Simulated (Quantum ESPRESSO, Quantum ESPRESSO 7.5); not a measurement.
**Thickness dependence of 2H-WSSe**

Wanted: polarisability and band edges of 2H-WSSe, layer by layer.

Program: Quantum ESPRESSO 7.5. Level of theory: plane-wave DFT, PBE, GBRV ultrasoft pseudopotentials (geometry by pw.x at PBE-D3(BJ), GBRV ultrasoft). Results are calculated unless marked as measured.

### 1. The structure

The cell holds 3 atoms: 1 Se, 1 W and 1 S. Cell: a = 3.250 Å, b = 3.250 Å, c = 20.605 Å, α = 90.0°, β = 90.0°, γ = 120.0°. It derives from WSSe. Vacuum lies along c.

This sheet is a model structure: its symmetry is held, and its stability is not tested here.

### 2. Relaxing cell and ions, 1 layer

Cell and atoms are relaxed with a D3(BJ) correction; only the in-plane cell moves (cell_dofree = 2Dxy), and the cutoff is raised for the stress.

The input, n1.relax.in:

```
&control
  prefix = 'n1.relax'
  outdir = './out'
  pseudo_dir = './pseudo'
  nstep = 50
  forc_conv_thr = 0.0004
  calculation = 'vc-relax'
  etot_conv_thr = 1e-06
/
&system
  ibrav = 0
  nat = 3
  ntyp = 3
  ecutwfc = 50
  ecutrho = 250
  vdw_corr = 'grimme-d3'
  dftd3_version = 4
  occupations = 'smearing'
  smearing = 'fd'
  degauss = 0.004
/
&electrons
  conv_thr = 1e-09
  mixing_beta = 0.4
  electron_maxstep = 120
  mixing_mode = 'plain'
/
&ions
/
&cell
  cell_dofree = '2Dxy'
  press_conv_thr = 0.3
/
ATOMIC_SPECIES
  Se  78.9710  se_pbe_v1.uspp.F.UPF
  W   183.8400  w_pbe_v1.2.uspp.F.UPF
  S   32.0600  s_pbe_v1.4.uspp.F.UPF
CELL_PARAMETERS angstrom
  3.25000000000000 0.00000000000000 0.00000000000000
  -1.62500000000000 2.81458256229943 0.00000000000000
  0.00000000000000 0.00000000000000 20.60481280840027
ATOMIC_POSITIONS crystal
  Se  0.333333333333 0.666666666667 0.412524980403
  W   0.000000000000 0.000000000000 0.505256710213
  S   0.333333333333 0.666666666667 0.587475019597
K_POINTS automatic
  12 12 1 0 0 0
```

On the command line:

```
OMP_NUM_THREADS=1 mpirun -n 4 pw.x -nk 4 -in n1.relax.in > n1.relax.out
```

Log:

```text
Program PWSCF v.7.5 starts
[citation notice left out]

     Parallel version (MPI & OpenMP), running on       4 processor cores
     Number of MPI processes:                 4
     Threads/MPI process:                     1

     MPI processes distributed on     1 nodes
[...]
Current dimensions of program PWSCF are:
     Max number of different atomic species (ntypx) = 10
     Max number of k-points (npk) =  40000
     Max angular momentum in pseudopotentials (lmaxx) =  4
     Message from routine setup:
     using ibrav=0 with symmetry is DISCOURAGED, use correct ibrav instead

     K-points division:     npool     =       4
     Subspace diagonalization in iterative solution of the eigenvalue problem:
     a serial algorithm will be used

     G-vector sticks info
     --------------------
     sticks:   dense  smooth     PW     G-vecs:    dense   smooth      PW
     Sum         649     511    163                84951    60601   10015

     Using Slab Decomposition

     bravais-lattice index     =            0
     lattice parameter (alat)  =       6.1416  a.u.
     unit-cell volume          =    1271.9283 (a.u.)^3
     number of atoms/cell      =            3
     number of atomic types    =            3
     number of electrons       =        26.00
     number of Kohn-Sham states=           17
     kinetic-energy cutoff     =      50.0000  Ry
     charge density cutoff     =     250.0000  Ry
     scf convergence threshold =      1.0E-09
     mixing beta               =       0.4000
     number of iterations used =            8  plain     mixing
     energy convergence thresh.=      1.0E-06
     force convergence thresh. =      4.0E-04
     press convergence thresh. =      3.0E-01
     Exchange-correlation=  SLA  PW   PBX  PBC
                           (   1   4   3   4   0   0   0)
     nstep                     =           50

     celldm(1)=   6.141610  celldm(2)=   0.000000  celldm(3)=   0.000000
     celldm(4)=   0.000000  celldm(5)=   0.000000  celldm(6)=   0.000000

     crystal axes: (cart. coord. in units of alat)
               a(1) = (   1.000000   0.000000   0.000000 )
               a(2) = (  -0.500000   0.866025   0.000000 )
               a(3) = (   0.000000   0.000000   6.339942 )

     reciprocal axes: (cart. coord. in units 2 pi/alat)
               b(1) = (  1.000000  0.577350 -0.000000 )
               b(2) = (  0.000000  1.154701  0.000000 )
               b(3) = (  0.000000 -0.000000  0.157730 )

     PseudoPot. # 1 for Se read from file:
     ./pseudo/se_pbe_v1.uspp.F.UPF
     Pseudo is Ultrasoft + core correction, Zval =  6.0
     Generated by new atomic code, or converted to UPF format
     Using radial grid of  877 points,  6 beta functions with:
                l(1) =   0
                l(2) =   0
                l(3) =   1
                l(4) =   1
                l(5) =   2
                l(6) =   2
     Q(r) pseudized with  8 coefficients,  rinner =    1.300   1.300   1.300
                                                       1.300   1.300

     PseudoPot. # 2 for W  read from file:
     ./pseudo/w_pbe_v1.2.uspp.F.UPF
     Pseudo is Ultrasoft + core correction, Zval = 14.0
     Generated by new atomic code, or converted to UPF format
     Using radial grid of  923 points,  8 beta functions with:
                l(1) =   0
                l(2) =   0
                l(3) =   0
                l(4) =   1
                l(5) =   1
                l(6) =   2
                l(7) =   2
                l(8) =   3
     Q(r) pseudized with  6 coefficients,  rinner =    1.350   1.350   1.350
                                                       1.350   1.350   1.350
                                                       1.350

     PseudoPot. # 3 for S  read from file:
     ./pseudo/s_pbe_v1.4.uspp.F.UPF
     Pseudo is Ultrasoft + core correction, Zval =  6.0
     Generated by new atomic code, or converted to UPF format
     Using radial grid of  907 points,  6 beta functions with:
                l(1) =   0
                l(2) =   0
                l(3) =   1
                l(4) =   1
                l(5) =   2
                l(6) =   2
     Q(r) pseudized with  8 coefficients,  rinner =    1.300   1.300   1.300
                                                       1.300   1.300

     atomic species   valence    mass     pseudopotential
     Se                6.00    78.97100     Se( 1.00)
     W                14.00   183.84000     W ( 1.00)
     S                 6.00    32.06000     S ( 1.00)

      6 Sym. Ops. (no inversion) found

   Cartesian axes

     site n.     atom                  positions (alat units)
         1        Se     tau(   1) = (  -0.0000000   0.5773503   2.6153846  )
         2        W      tau(   2) = (   0.0000000   0.0000000   3.2032984  )
         3        S      tau(   3) = (  -0.0000000   0.5773503   3.7245578  )

     --------------------------------------------
     DFT-D3 Dispersion Correction (3-body terms):
     --------------------------------------------
       Reference C6 values for interpolation:

         atom   Coordination number   C6
         S          0.000           268.01
         S          0.995           261.99
         S          1.990           251.62
         Se         0.000           427.35
         Se         0.990           427.57
         Se         1.981           421.05
         W          0.000          1628.72
         W          1.929          1086.81
         W         10.915           796.19

       Values used:

         atom   Coordination number  R0_AB[au]  C6      C8
         Se         3.926            3.332    421.05  29958.36
         W          8.973            3.766    796.19 128250.55
         S          3.356            3.128    251.62  12327.25

         Molecular C6 ( Ry / a.u.^6 ) =      4169.08

     number of k points=    19  Fermi-Dirac smearing, width (Ry)=  0.0040
                       cart. coord. in units 2pi/alat
        k(    1) = (   0.0000000   0.0000000   0.0000000), wk =   0.0138889
        k(    2) = (   0.0000000   0.0962250   0.0000000), wk =   0.0833333
        k(    3) = (   0.0000000   0.1924501   0.0000000), wk =   0.0833333
        k(    4) = (   0.0000000   0.2886751   0.0000000), wk =   0.0833333
        k(    5) = (   0.0000000   0.3849002   0.0000000), wk =   0.0833333
        k(    6) = (   0.0000000   0.4811252   0.0000000), wk =   0.0833333
        k(    7) = (   0.0000000  -0.5773503   0.0000000), wk =   0.0416667
        k(    8) = (   0.0833333   0.1443376   0.0000000), wk =   0.0833333
[...]
Total force =     0.104633     Total SCF correction =     0.000153

     Computing stress (Cartesian axis) and pressure

     negative rho (up, down):  6.585E-02 0.000E+00
          total   stress  (Ry/bohr**3)                   (kbar)     P=      -33.56
  -0.00014606   0.00000000   0.00000000          -21.49        0.00        0.00
   0.00000000  -0.00014606   0.00000000            0.00      -21.49        0.00
   0.00000000   0.00000000  -0.00039220            0.00        0.00      -57.69

     Energy error            =      2.0E-02 Ry
     Gradient error          =      7.8E-02 Ry/Bohr
     Cell gradient error     =      2.1E+01 kbar

     number of scf cycles    =   2
     number of bfgs steps    =   1

     enthalpy           old  =    -227.0242025657 Ry
     enthalpy           new  =    -227.0445116008 Ry

     CASE: enthalpy          _new < enthalpy          _old

     new trust radius        =       0.1151700338 bohr
     new conv_thr            =       0.0000000010 Ry

     new unit-cell volume =   1244.64416 a.u.^3 (   184.43724 Ang^3 )
     density =      2.65480 g/cm^3

CELL_PARAMETERS (angstrom)
   3.214953162  -0.000000000   0.000000000
  -1.607476581   2.784231110   0.000000000
   0.000000000   0.000000000  20.604812808

ATOMIC_POSITIONS (crystal)
Se               0.3333333333        0.6666666667        0.4181717304
W                0.0000000000        0.0000000000        0.5047700200
S                0.3333333333        0.6666666667        0.5823149597

[...]
NEW-OLD atomic charge density approx. for the potential
     New effective cutoffs (rho, wfc):  254.79   51.08

     Check: negative core charge=   -0.000001

     negative rho (up, down):  6.621E-02 0.000E+00

     total cpu time spent up to now is       39.7 secs

     per-process dynamical memory:    99.5 Mb

     Self-consistent Calculation

     iteration #  1     ecut=    50.00 Ry     beta= 0.40
     Davidson diagonalization with overlap
     ethr =  1.00E-06,  avg # of iterations =  9.9

     negative rho (up, down):  6.619E-02 0.000E+00

     total cpu time spent up to now is       42.6 secs

     total energy              =    -227.05725113 Ry
     estimated scf accuracy    <       0.00295951 Ry

[...]
iteration # 10     ecut=    50.00 Ry     beta= 0.40
[...]
negative rho (up, down):  6.616E-02 0.000E+00

[...]
End of self-consistent calculation

[...]
the Fermi energy is     0.4790 ev

!    total energy              =    -227.05836558 Ry
     estimated scf accuracy    <          3.7E-10 Ry
     smearing contrib. (-TS)   =      -0.00000000 Ry
     internal energy E=F+TS    =    -227.05836557 Ry

     The total energy is F=E-TS. E is the sum of the following terms:
     one-electron contribution =   -1102.72535646 Ry
     hartree contribution      =     551.43238390 Ry
     xc contribution           =     -79.38369808 Ry
     ewald contribution        =     403.68799458 Ry
     DFT-D3 Dispersion         =      -0.06968951 Ry

     convergence has been achieved in  10 iterations

     negative rho (up, down):  6.616E-02 0.000E+00

     Forces acting on atoms (cartesian axes, Ry/au):

     atom    1 type  1   force =     0.00000000    0.00000000    0.03969505
     atom    2 type  2   force =     0.00000000    0.00000000   -0.00334756
     atom    3 type  3   force =     0.00000000    0.00000000   -0.03634748

     Total force =     0.053926     Total SCF correction =     0.000076

     Computing stress (Cartesian axis) and pressure

     negative rho (up, down):  6.616E-02 0.000E+00
          total   stress  (Ry/bohr**3)                   (kbar)     P=      -15.36
  -0.00005683  -0.00000000   0.00000000           -8.36       -0.00        0.00
  -0.00000000  -0.00005683   0.00000000           -0.00       -8.36        0.00
  -0.00000000  -0.00000000  -0.00019948           -0.00       -0.00      -29.35

     Energy error            =      1.4E-02 Ry
     Gradient error          =      4.0E-02 Ry/Bohr
     Cell gradient error     =      8.4E+00 kbar

     number of scf cycles    =   3
     number of bfgs steps    =   2

     enthalpy           old  =    -227.0445116008 Ry
     enthalpy           new  =    -227.0583655753 Ry

     CASE: enthalpy          _new < enthalpy          _old

     new trust radius        =       0.1179059003 bohr
     new conv_thr            =       0.0000000010 Ry

     new unit-cell volume =   1233.05656 a.u.^3 (   182.72013 Ang^3 )
     density =      2.67975 g/cm^3

CELL_PARAMETERS (angstrom)
   3.199952607  -0.000000000   0.000000000
  -1.599976303   2.771240248   0.000000000
   0.000000000   0.000000000  20.604812808

ATOMIC_POSITIONS (crystal)
Se               0.3333333333        0.6666666667        0.4211998150
W                0.0000000000        0.0000000000        0.5044995968
S                0.3333333333        0.6666666667        0.5795572984

[...]
NEW-OLD atomic charge density approx. for the potential
     New effective cutoffs (rho, wfc):  257.05   51.56

     Check: negative core charge=   -0.000001

     negative rho (up, down):  6.668E-02 0.000E+00

     total cpu time spent up to now is       58.2 secs

     per-process dynamical memory:    99.5 Mb

[...]
!    total energy              =    -227.06221452 Ry
[...]
Total force =     0.009325     Total SCF correction =     0.000061
[...]
number of bfgs steps    =   3
[...]
new trust radius        =       0.0191071347 bohr
[...]
!    total energy              =    -227.06243111 Ry
[...]
Total force =     0.002842     Total SCF correction =     0.000029
[...]
number of bfgs steps    =   4
[...]
new trust radius        =       0.0058573149 bohr
[...]
!    total energy              =    -227.06248406 Ry
[...]
Total force =     0.003119     Total SCF correction =     0.000023
[...]
number of bfgs steps    =   5
[...]
WARNING: bfgs curvature condition failed, Theta= 0.968
     new trust radius        =       0.0064430464 bohr
[...]
!    total energy              =    -227.06253693 Ry
[...]
Total force =     0.002642     Total SCF correction =     0.000014
[...]
number of bfgs steps    =   6
[...]
new trust radius        =       0.0096645696 bohr
[...]
!    total energy              =    -227.06259451 Ry
[...]
Total force =     0.001625     Total SCF correction =     0.000020
[...]
number of bfgs steps    =   7
[...]
new trust radius        =       0.0143640323 bohr
[...]
!    total energy              =    -227.06262694 Ry
[...]
Total force =     0.000004     Total SCF correction =     0.000023
[...]
number of bfgs steps    =   8
[...]
new trust radius        =       0.0001133417 bohr
[...]
!    total energy              =    -227.06262694 Ry
[...]
Total force =     0.000002     Total SCF correction =     0.000006
[...]
Self-consistent Calculation

     iteration #  1     ecut=    50.00 Ry     beta= 0.40
     Davidson diagonalization with overlap
     ethr =  1.00E-06,  avg # of iterations = 14.1

     negative rho (up, down):  6.314E-02 0.000E+00

     total cpu time spent up to now is      169.9 secs

     total energy              =    -227.03991612 Ry
     estimated scf accuracy    <       0.11451861 Ry

     iteration #  2     ecut=    50.00 Ry     beta= 0.40
[...]
[key lines of the parts left out:]
the Fermi energy is     0.4965 ev
convergence has been achieved in   5 iterations
```

Wall time 3.2 min (4 MPI ranks of Arm Neoverse V2, shared host); peak memory 1 GiB.

Step by step:

```tsv
step	energy less that of the first step (eV)	largest force (eV/Å)	volume (Å³)
1	0.0000	2.6919	188.48
2	-0.2763	1.9943	186.45
3	-0.4648	1.0206	184.44
4	-0.5172	0.1955	182.72
5	-0.5201	0.0531	183.28
6	-0.5208	0.0614	183.59
7	-0.5216	0.0527	183.93
8	-0.5223	0.0325	184.43
9	-0.5228	0.0001	185.18
10	-0.5228	0.0000	185.19
11	-0.5218	0.0001	185.19
```

```tsv
cell as run	before	after	change
a (Å)	3.250	3.221	-0.9 %
b (Å)	3.250	3.221	-0.9 %
```

The atoms that moved most (Å, along periodic axes as changes of fractional coordinates times the final cell, across vacuum about the mean position):

```tsv
atom	dx	dy	dz	length
Se1	0.000	0.000	0.178	0.178
S3	0.000	0.000	-0.164	0.164
W2	0.000	0.000	-0.014	0.014
```

The relaxed structure:

```
CELL_PARAMETERS angstrom
3.22149 0.00000 0.00000
-1.61075 2.78990 0.00000
0.00000 0.00000 20.60481
ATOMIC_POSITIONS crystal
Se 0.33333 0.66667 0.42115
W 0.00000 0.00000 0.50459
S 0.33333 0.66667 0.57951
```

 The last row is no step: it is a fresh SCF in the final cell with a new plane-wave basis, +1 meV from the row before.

Numbers from this step:

```
free energy  : -3089.3434 eV
Fermi energy : 0.4964 eV
```

[end of part 1 of 8]

[Logs are printed without paths, hosts, clocks, repeated set-up lines and the standing remarks that a program may print on its own settings, such as how far it seeks lower states.]

[Hosts, paths, dates, database ids (printed as entryN), source tags and the programs' standing remarks are cut or masked in the printed files.]

[Maps of the electrostatic potential energy from the unnamed code leave out the sawtooth potential of an applied field or a dipole correction, so their vacuum need not be flat; planar profiles and work functions include it.]
